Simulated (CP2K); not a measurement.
# NEXAFS of 2-mercaptopyrimidine from linear-response TDDFT

Where do the core excitations of 2-mercaptopyrimidine lie (S L₂,₃ edge), and which settings decide that?

Program: CP2K 2026.2. Level of theory: linear-response TDDFT with core-valence separation, all-electron GAPW. Results are calculated unless marked as measured.

### Step 1. Starting point

Bond lengths: S1–C2 1.766 Å, C2–N3 1.343 Å, N3–C4 1.345 Å, C4–C5 1.375 Å, C5–C6 1.375 Å, C2–N7 1.344 Å, C6–N7 1.346 Å, S1–H8 1.338 Å, C4–H9 1.086 Å, C5–H10 1.081 Å, C6–H11 1.086 Å. Angles: S1–C2–N3 118.0°, S1–C2–N7 116.8°, N3–C2–N7 125.3°, C2–S1–H8 93.5°, C2–N3–C4 116.1°, N3–C4–C5 123.5°, N3–C4–H9 115.3°, C5–C4–H9 121.2°, C4–C5–C6 115.5°, C4–C5–H10 122.2°, C6–C5–H10 122.3°, C5–C6–N7 123.6°, C5–C6–H11 121.1°, N7–C6–H11 115.3°.

### Step 2. Relaxing the start structure

The start structure is a rough guess, built from the bonding pattern.

run.inp

```
&GLOBAL
  PROJECT mol
  RUN_TYPE GEO_OPT
  PRINT_LEVEL LOW
  PREFERRED_DIAG_LIBRARY SCALAPACK
&END GLOBAL
&MOTION
  &GEO_OPT
    OPTIMIZER BFGS
    MAX_ITER 60
    MAX_FORCE 6.0E-4
    MAX_DR 6.0E-3
    RMS_DR 3.0E-3
  &END GEO_OPT
&END MOTION
&FORCE_EVAL
  &DFT
    BASIS_SET_FILE_NAME BASIS_MOLOPT_UZH
    POTENTIAL_FILE_NAME POTENTIAL_UZH
    CHARGE 0
    &MGRID
      CUTOFF 320
      REL_CUTOFF 40
    &END MGRID
    &SCF
      EPS_SCF 1.0E-6
      MAX_SCF 60
    &END SCF
    &XC
      &XC_FUNCTIONAL PBE
      &END XC_FUNCTIONAL
    &END XC
  &END DFT
  &SUBSYS
    &CELL
      ABC 13 13 13
      PERIODIC XYZ
    &END CELL
    &TOPOLOGY
      &CENTER_COORDINATES
      &END CENTER_COORDINATES
    &END TOPOLOGY
    &COORD
      S     2.878400   -0.514800   -0.341500
      C     1.136500   -0.281200   -0.164900
      N     0.326700   -1.293400   -0.515300
      C    -0.992400   -1.076000   -0.365900
      C    -1.518200    0.099900    0.113900
      C    -0.600000    1.068800    0.442200
      N     0.730200    0.907400    0.313900
      H     3.170800    0.707900    0.115700
      H    -1.634100   -1.904000   -0.653500
      H    -2.582500    0.252100    0.225500
      H    -0.915400    2.033300    0.830000
    &END COORD
    &KIND S
      BASIS_SET TZV2P-MOLOPT-PBE-GTH-q6
      POTENTIAL GTH-PBE-q6
    &END KIND
    &KIND C
      BASIS_SET TZV2P-MOLOPT-PBE-GTH-q4
      POTENTIAL GTH-PBE-q4
    &END KIND
    &KIND N
      BASIS_SET TZV2P-MOLOPT-PBE-GTH-q5
      POTENTIAL GTH-PBE-q5
    &END KIND
    &KIND H
      BASIS_SET TZV2P-MOLOPT-PBE-GTH-q1
      POTENTIAL GTH-PBE-q1
    &END KIND
  &END SUBSYS
&END FORCE_EVAL
```

Launch:

```
$ OMP_NUM_THREADS=2 cp2k.psmp -i run.inp -o run.out
```

Numbers of over 12 decimals in the logs are rounded to 6 here.

Log:

```text
 [... set-up and first SCF ...]
    20 DIIS/Diag.  0.58E-06    1.4     0.00000076       -55.2020748814 -7.25E-13
  *** SCF run converged in    20 steps ***
  Electronic density on regular grids:        -36.0000000001       -0.0000000001
  Core density on regular grids:               35.9999999973       -0.0000000027
  Total charge density on r-space grids:       -0.0000000027
  Total charge density g-space grids:          -0.0000000027
  Overlap energy of the core charge distribution:               2.24956e-06
[...]
Total charge density on r-space grids:       -0.0000000023
  Total charge density g-space grids:          -0.0000000023
  Overlap energy of the core charge distribution:               1.74869e-06
  Self energy of the core charge distribution:               -132.820038
  Core Hamiltonian energy:                                     38.494942
  Hartree energy:                                              54.743977
  Exchange-correlation energy:                                -15.622910
  Total energy:                                               -55.204027
 ENERGY| Total FORCE_EVAL ( QS ) energy [hartree]            -55.204027
```

The job ended after 5 min (2 threads of Arm Neoverse V1, shared host; peak memory 1.2 GiB; 8.4 min of CPU time).

The optimisation converged. Bond lengths (Å): S1–C2 1.762, C2–N3 1.349, C2–N7 1.350, N3–C4 1.342, C4–C5 1.396, C5–C6 1.396, C6–N7 1.342, S–H 1.351, C–H 1.088 to 1.093.

### Step 3. S L₂,₃ edge, PBEh(45%), aug-cc-pVDZ

One atom of each bonding pattern is excited: S1 (bonded to C and H).

run.inp

```
&GLOBAL
  PROJECT mol
  RUN_TYPE ENERGY
  PRINT_LEVEL LOW
  PREFERRED_DIAG_LIBRARY SCALAPACK
&END GLOBAL
&FORCE_EVAL
  &DFT
    BASIS_SET_FILE_NAME EMSL_BASIS_SETS
    POTENTIAL_FILE_NAME POTENTIAL
    AUTO_BASIS RI_XAS MEDIUM
    CHARGE 0
    &MGRID
      CUTOFF 300
      REL_CUTOFF 50
      NGRIDS 5
    &END MGRID
    &QS
      METHOD GAPW
    &END QS
    &POISSON
      PERIODIC NONE
      PSOLVER WAVELET
    &END POISSON
    &SCF
      SCF_GUESS ATOMIC
      EPS_SCF 1.0E-07
      MAX_SCF 60
    &END SCF
    &RELATIVISTIC
      METHOD ZORA
      ZORA_TYPE MP
      TRANSFORMATION ATOM
    &END RELATIVISTIC
    &XC
      &XC_FUNCTIONAL
        &HYB_GGA_XC_PBEH
          _BETA 0.45
        &END HYB_GGA_XC_PBEH
      &END XC_FUNCTIONAL
      &HF
        FRACTION 0.45
        &MEMORY
          MAX_MEMORY 4800
        &END MEMORY
      &END HF
    &END XC
    &XAS_TDP
      &DONOR_STATES
        DEFINE_EXCITED BY_INDEX
        ATOM_LIST 1
        STATE_TYPES 2p
        N_SEARCH 11
        LOCALIZE
      &END DONOR_STATES
      TAMM_DANCOFF T
      N_EXCITED 16
      EXCITATIONS RCS_SINGLET
      EXCITATIONS RCS_TRIPLET
      SOC
      GRID S 150 200
      &KERNEL
        RI_REGION 3
        &XC_FUNCTIONAL
          &HYB_GGA_XC_PBEH
            _BETA 0.45
          &END HYB_GGA_XC_PBEH
        &END XC_FUNCTIONAL
        &EXACT_EXCHANGE
          FRACTION 0.45
        &END EXACT_EXCHANGE
      &END KERNEL
    &END XAS_TDP
    &LOCALIZE
    &END LOCALIZE
  &END DFT
  &SUBSYS
    &CELL
      ABC 14 14 14
      PERIODIC NONE
    &END CELL
    &TOPOLOGY
      &CENTER_COORDINATES
      &END CENTER_COORDINATES
    &END TOPOLOGY
    &COORD
      S     2.853385   -0.515882   -0.359146
      C     1.124741   -0.241313   -0.155383
      N     0.353799   -1.279592   -0.537815
      C    -0.967822   -1.096734   -0.396189
      C    -1.515751    0.083156    0.109891
      C    -0.611962    1.082713    0.473114
      N     0.717259    0.941991    0.350015
      H     3.192719    0.701739    0.119091
      H    -1.602956   -1.931774   -0.701747
      H    -2.589892    0.218061    0.217905
      H    -0.953518    2.037635    0.880263
    &END COORD
    &KIND S
      BASIS_SET aug-cc-pVDZ
      POTENTIAL ALL
    &END KIND
    &KIND C
      BASIS_SET aug-cc-pVDZ
      POTENTIAL ALL
    &END KIND
    &KIND N
      BASIS_SET aug-cc-pVDZ
      POTENTIAL ALL
    &END KIND
    &KIND H
      BASIS_SET aug-cc-pVDZ
      POTENTIAL ALL
    &END KIND
  &END SUBSYS
&END FORCE_EVAL
```

Log:

```text
[banner, memory and clock lines left out]
 [... set-up lines ...]
 [... banner ...]
 TOTAL NUMBERS AND MAXIMUM NUMBERS
  Total number of            - Atomic kinds:                                   4
                             - Atoms:                                         11
                             - Shell sets:                                    76
                             - Shells:                                        85
                             - Primitive Cartesian functions:                154
                             - Cartesian basis functions:                    215
                             - Spherical basis functions:                    201
  Maximum angular momentum of the orbital basis functions:                     2
 SCF PARAMETERS         Density guess:                                    ATOMIC
                        max_scf:                                              60
                        max_scf_history:                                       0
                        max_diis:                                              4
                        eps_scf:                                        1.00E-07
                        eps_scf_history:                                0.00E+00
                        eps_diis:                                       1.00E-01
                        eps_eigval:                                     1.00E-05
                        level_shift [a.u.]:                             0.000000
                        Mixing method:                           DIRECT_P_MIXING
                        No outer SCF
 Extrapolation method: initial_guess
 Number of electrons:                                                         58
 Number of occupied orbitals:                                                 29
 Number of molecular orbitals:                                                29
 Number of orbital functions:                                                201
 Number of independent orbital functions:                                    201
 SCF WAVEFUNCTION OPTIMIZATION
  Step     Update method      Time    Convergence         Total energy    Change
     1 P_Mix/Diag. 0.40E+00   23.3     0.70654969      -665.9522623919 -6.66E+02
     2 P_Mix/Diag. 0.40E+00    4.1     0.43002404      -664.8752616422  1.08E+00
     3 P_Mix/Diag. 0.40E+00    4.2     0.26241155      -664.3770450859  4.98E-01
     4 P_Mix/Diag. 0.40E+00    4.1     0.15986628      -664.1338954173  2.43E-01
     5 P_Mix/Diag. 0.40E+00    4.1     0.09759134      -664.0087226346  1.25E-01
     6 DIIS/Diag.  0.42E-02    4.1     0.09013820      -663.9413234793  6.74E-02
     7 DIIS/Diag.  0.95E-03    4.0     0.00037851      -663.8517799046  8.95E-02
     8 DIIS/Diag.  0.10E-02    4.1     0.00227114      -663.8517783489  1.56E-06
     9 DIIS/Diag.  0.62E-03    4.1     0.00081532      -663.8517828606 -4.51E-06
    10 DIIS/Diag.  0.20E-03    4.1     0.00048447      -663.8517841328 -1.27E-06
    11 DIIS/Diag.  0.46E-04    4.2     0.00005264      -663.8517842212 -8.83E-08
    12 DIIS/Diag.  0.19E-04    4.1     0.00001782      -663.8517842246 -3.44E-09
    13 DIIS/Diag.  0.67E-05    4.1     0.00000529      -663.8517842253 -7.30E-10
    14 DIIS/Diag.  0.54E-05    4.1     0.00000448      -663.8517842254 -9.50E-11
    15 DIIS/Diag.  0.84E-06    4.1     0.00000075      -663.8517842254 -2.41E-11
    16 DIIS/Diag.  0.90E-06    4.1     0.00000039      -663.8517842254  0.00E+00
    17 DIIS/Diag.  0.16E-06    4.1     0.00000022      -663.8517842254 -1.02E-12
    18 DIIS/Diag.  0.12E-06    4.1     0.00000008      -663.8517842254 -2.27E-13
  *** SCF run converged in    18 steps ***
  Electronic density on regular grids:        -39.8883911201       18.1116088799
  Core density on regular grids:               58.0000000000       -0.0000000000
  Hard and soft densities (Lebedev):         -241.6373631909     -223.5257542314
  Total Rho_soft + Rho1_hard - Rho1_soft      -58.0000000796
  Total charge density (r-space):              -0.0000000796
  Total Rho_soft + Rho0_soft (g-space):         0.0000000312
  Overlap energy of the core charge distribution:               6.61434e-06
  Self energy of the core charge distribution:               -389.635528
  Core Hamiltonian energy:                                   -272.483535
  Hartree energy:                                             128.566990
  Exchange-correlation energy:                                -11.198822
  Hartree-Fock Exchange energy:                               -27.149299
  GAPW| Exc from hard and soft atomic rho1:                   -23.898490
  GAPW| local Eh = 1 center integrals:                        -68.053106
  Total energy:                                              -663.851784
  !===========================================================================!
  !                              XAS TDP                                      !
  !    Starting TDDFPT driven X-rays absorption spectroscopy calculations     !
  !===========================================================================!
  # Create and initialize the XAS_TDP environment
 LOCALIZE| The spread relative to a set of orbitals is computed
 LOCALIZE| Orbitals to be localized: Those with index between          1 and       11
 LOCALIZE| Spread defined by the Berry phase operator
 LOCALIZE| Optimal unitary transformation generated by Jacobi algorithm
  XAS_TDP| Reference calculation: Restricted Closed-Shell Kohn-Sham
  XAS_TDP| Tamm-Dancoff Approximation (TDA): On
  XAS_TDP| Transition Dipole Representation: VELOCITY
  XAS_TDP| EPS_PGF_XAS: 1.0E-05 (= EPS_PGF_ORB)
  XAS_TDP| EPS_FILTER: 1.0E-10
  XAS_TDP| Radial Grid(s) Info: Kind,  na,  nr
                                   S, 150, 200
  XAS_TDP| RI Region's Radius:  3.00 Ang
  XAS_TDP| XC Kernel Functional(s) used for the kernel:
 [... set-up lines ...]
  XAS_TDP| Exact Exchange Kernel: Yes
  EXACT_EXCHANGE| Scale: 0.450
  EXACT_EXCHANGE| Potential : Coulomb
  EXACT_EXCHANGE| EPS_SCREENING: 1.0E-08
  XAS_TDP| Overlap matrix occupation:  1.00
  # Localizing core orbitals for better identification
    Spread Functional     sum_in -w_i ln(|z_in|^2)    sum_in w_i(1-|z_in|^2)
                          sum_in w_i(1-|z_in|^2)/n
    Initial Spread (Berry) :                 1.5687894906        1.5656922828
                                             0.1423356621
    Localization by iterative Jacobi rotation
    Localization  for spin   1 converged in   1808 iterations
    Spread Functional     sum_in -w_i ln(|z_in|^2)    sum_in w_i(1-|z_in|^2)
                          sum_in w_i(1-|z_in|^2)/n
    Total Spread (Berry) :                   1.3431436098        1.3411901706
                                             0.1219263791
  # Diagonalize localized MOs wrt the KS matrix in the subspace of each excited
    atom for better donor state identification.
  # Assign the relevant subset of the   11  lowest energy MOs to excited atoms
                    Associated    Associated        Distance to   MO spread (Ang^2)
  Spin  MO index    atom index     atom kind    MO center (Ang)   -w_i ln(|z_ij|^2)
     1         1             1             S          3.166E-06           3.552E-03
     1         8             1             S          2.195E-03           7.629E-02
     1         9             1             S          1.496E-04           6.827E-02
     1        10             1             S          1.966E-03           6.819E-02
     1        11             1             S          3.982E-05           6.806E-02
  # Integrating the xc kernel on the atomic grids ...
      Excited atom, natoms in RI_REGION:
                 1                    5
  # Computing the RI 3-center Coulomb integrals ...
  # Computing the RI 3-center Exchange integrals for batch    1(/   1) of 1 atoms of kind: S
  # Start of calculations for donor state of type 2p for atom   1 of kind S
    The following localized MO(s) have been associated with the donor state(s)
    based on the overlap with the components of a minimal STO basis:
                                             Spin   MO index     overlap(sum)
                                                1          9          1.62812
                                                1         10          1.46448
                                                1         11          1.34814
    The next best overlap for spin 1 is 0.00309 for MO with index    8
    Mulliken population analysis retricted to the associated MO(s) yields:
                                                  Spin  MO index     charge
                                                     1         9      1.000
                                                     1        10      1.000
                                                     1        11      1.000
    Calculations done:
    First singlet XAS excitation energy (eV):                163.990664
    First triplet XAS excitation energy (eV):                163.788230
    First SOC XAS excitation energy (eV):                    163.432058
  !===========================================================================!
  !     End of TDDFPT driven X-rays absorption spectroscopy calculations      !
  !===========================================================================!
 ENERGY| Total FORCE_EVAL ( QS ) energy [hartree]           -663.851784
```

Wall time 1.7 min (2 threads); peak memory 2.3 GiB; 2.9 min of CPU time.

201 basis functions. The leading line of an atom is its first one with 35 % of the strongest within 2.5 eV of its lowest line over the strength cut. The first lines with a strength over 0.0003, states within 0.01 eV together:

```
                  atom  energy (eV)  states  strength, one atom
S1 (bonded to C and H)       163.61       1              0.0017
                             163.88       1              0.0013
                             164.54       1              0.0004
                             164.62       2              0.0004
                             164.71       1              0.0013
                             165.00       1              0.0039
                             165.21       1              0.0017
```

Broadened with Gaussians of full width 0.5 eV, alike atoms added (oscillator strength per eV; rows of zeros left out):

```
E (eV)    sum
163.25  0.001
163.50  0.003
163.75  0.005
164.00  0.003
164.25  0.002
164.50  0.004
164.75  0.008
165.00  0.014
165.25  0.019
165.50  0.013
165.75  0.004
166.00  0.002
166.25  0.008
166.50  0.014
166.75  0.007
167.00  0.003
167.25  0.004
167.50  0.004
167.75  0.006
168.00  0.006
168.25  0.004
168.50  0.006
168.75  0.007
169.00  0.009
169.25  0.006
169.50  0.004
169.75  0.005
170.00  0.004
```

### Step 4. GW2X correction, S L₂,₃ edge

Changed: GW2X switched on. The orbitals of the earlier run with this functional and basis are copied in, so most of the SCF is skipped.

Changes to run.inp since step 3:

```diff
@@ -25,3 +25,3 @@
     &SCF
-      SCF_GUESS ATOMIC
+      SCF_GUESS RESTART
       EPS_SCF 1.0E-07
@@ -72,2 +72,4 @@
       &END KERNEL
+      &GW2X
+      &END GW2X
     &END XAS_TDP
```

Log:

```text
 [... SCF ...]
 Total energy:                                              -663.851784
 [...]
  # Start of calculations for donor state of type 2p for atom   1 of kind S
    The following localized MO(s) have been associated with the donor state(s)
    based on the overlap with the components of a minimal STO basis:
                                             Spin   MO index     overlap(sum)
                                                1          9          1.62812
                                                1         10          1.46448
                                                1         11          1.34814
    The next best overlap for spin 1 is 0.00309 for MO with index    8
    Mulliken population analysis retricted to the associated MO(s) yields:
                                                  Spin  MO index     charge
                                                     1         9      1.000
                                                     1        10      1.000
                                                     1        11      1.000
    - GW2X correction for donor MO with spin  1 and MO index    9:
                             iteration                convergence (eV)
                                     1                        8.818057
                                     2                        0.927530
                                     3                        0.004756
      Final GW2X shift for this donor MO (eV):   3.462523
    - GW2X correction for donor MO with spin  1 and MO index   10:
                             iteration                convergence (eV)
                                     1                        8.840824
[...]
Final GW2X shift for this donor MO (eV):   3.498567
    - GW2X correction for donor MO with spin  1 and MO index   11:
                             iteration                convergence (eV)
[...]
2                        0.952843
                                     3                        0.005054
      Final GW2X shift for this donor MO (eV):   3.510675
    Calculations done:
    First singlet XAS excitation energy (eV):                167.501338
    First triplet XAS excitation energy (eV):                167.251161
    First SOC XAS excitation energy (eV):                    166.910381
    Ionization potentials for XPS (GW2X + SOC):              172.398276
                                                             171.335861
                                                             171.221944
  !===========================================================================!
  !     End of TDDFPT driven X-rays absorption spectroscopy calculations      !
  !===========================================================================!
 ENERGY| Total FORCE_EVAL ( QS ) energy [hartree]           -661.936949
```

Wall time 36 s (2 threads); peak memory 2.5 GiB.

The closing ENERGY line (-661.937 Ha) differs from the SCF total energy (-663.852 Ha); it is printed after the GW2X step and isn't used here.

The lowest line over the strength cut lies at 167.11 eV, against 163.61 eV (PBEh(45%), aug-cc-pVDZ).

Core ionisation energies at this level: S1 171.22/171.34/172.40 eV; the 2p½ level lies 1.12 eV above the 2p3/2 pair.

(Part 1 of 2 ends here.)

[Banner, clock and machine lines of the logs are left out without a mark of their own.]

[Logs are printed without paths, hosts, clocks, repeated set-up lines and the standing remarks that a program may print on its own settings, such as how far it seeks lower states.]

[Hosts, paths, dates, database ids (printed as entryN), source tags and the programs' standing remarks are cut or masked in the printed files.]
